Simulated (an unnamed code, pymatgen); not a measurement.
**Sr4Se3O: calculated diffraction lines**

Space group Pm-3m (no. 221), a = 6.1067 Å.

```csv
site,atom,x,y,z
3d,Sr,0,1/2,0
1b,Sr,1/2,1/2,1/2
3c,Se,0,1/2,1/2
1a,O,0,0,0
```

The structure is made up (other elements in a known structure type) and was relaxed with DFT (PBE) in that symmetry; it need not be stable.

Predict the lines for neutrons of λ = 1.5402 Å, 5° to 80° (lines of intensity 1 or more), with isotropic B of 0.85 Å² (Sr), 0.95 Å² (Se) and 1.06 Å² (O).

| 2θ (°) | d (Å) | I | hkl |
| --- | --- | --- | --- |
| 29.217 | 3.0534 | 100.0 | 200 |
| 41.793 | 2.1591 | 98.6 | 220 |
| 51.806 | 1.7629 | 43.4 | 222 |
| 60.586 | 1.5267 | 24.2 | 400 |
| 68.661 | 1.3655 | 77.1 | 420 |
| 76.310 | 1.2465 | 64.2 | 422 |

The strongest lines are 200 at 29.22°, 220 at 41.79° and 420 at 68.66°. Calculated with pymatgen: kinematic powder neutron diffraction, constant wavelength, bound coherent scattering lengths of natural elements, Lorentz factor 1/(sin² θ cos θ), nuclear scattering alone.

Intensity goes as |F|² × multiplicity × Lorentz factor, with F = Σ b exp(−B s²) × Σ exp 2πi(hx + ky + lz) over the elements, s = sin θ/λ (b in fm):

| hkl | s (Å⁻¹) | Sr: b·T × phase sum | Se: b·T × phase sum | O: b·T × phase sum | abs F | m | L | I |
| --- | --- | --- | --- | --- | --- | --- | --- | --- |
| 200 | 0.164 | 6.86 × (4.00) | 7.77 × (3.00) | 5.64 × (1.00) | 56.4 | 6 | 16.2 | 100.0 |
| 222 | 0.284 | 6.56 × (4.00) | 7.38 × (3.00) | 5.33 × (1.00) | 53.7 | 8 | 5.8 | 43.4 |
| 422 | 0.401 | 6.12 × (4.00) | 6.84 × (3.00) | 4.89 × (1.00) | 49.9 | 24 | 3.3 | 64.2 |

For 200, |F| is 100 % of what all atoms in phase would give; for 422 it is 100 %.

Measured cost of the runs behind these results (Sr4Se3O), all on 4 threads of Arm Neoverse V2, shared host:

| program | run | level | atoms | k-mesh | cutoff | wall time |
| --- | --- | --- | --- | --- | --- | --- |
| pymatgen | neutron powder pattern | – | – | – | – | 1.3 s |
| unnamed code | cell relaxation | PBE | 8 | 5×5×5 | 420 eV | 8.2 s |

[Logs are printed without paths, hosts, clocks, repeated set-up lines and the standing remarks that a program may print on its own settings, such as how far it seeks lower states.]

[A formula made up here can match a known compound.]
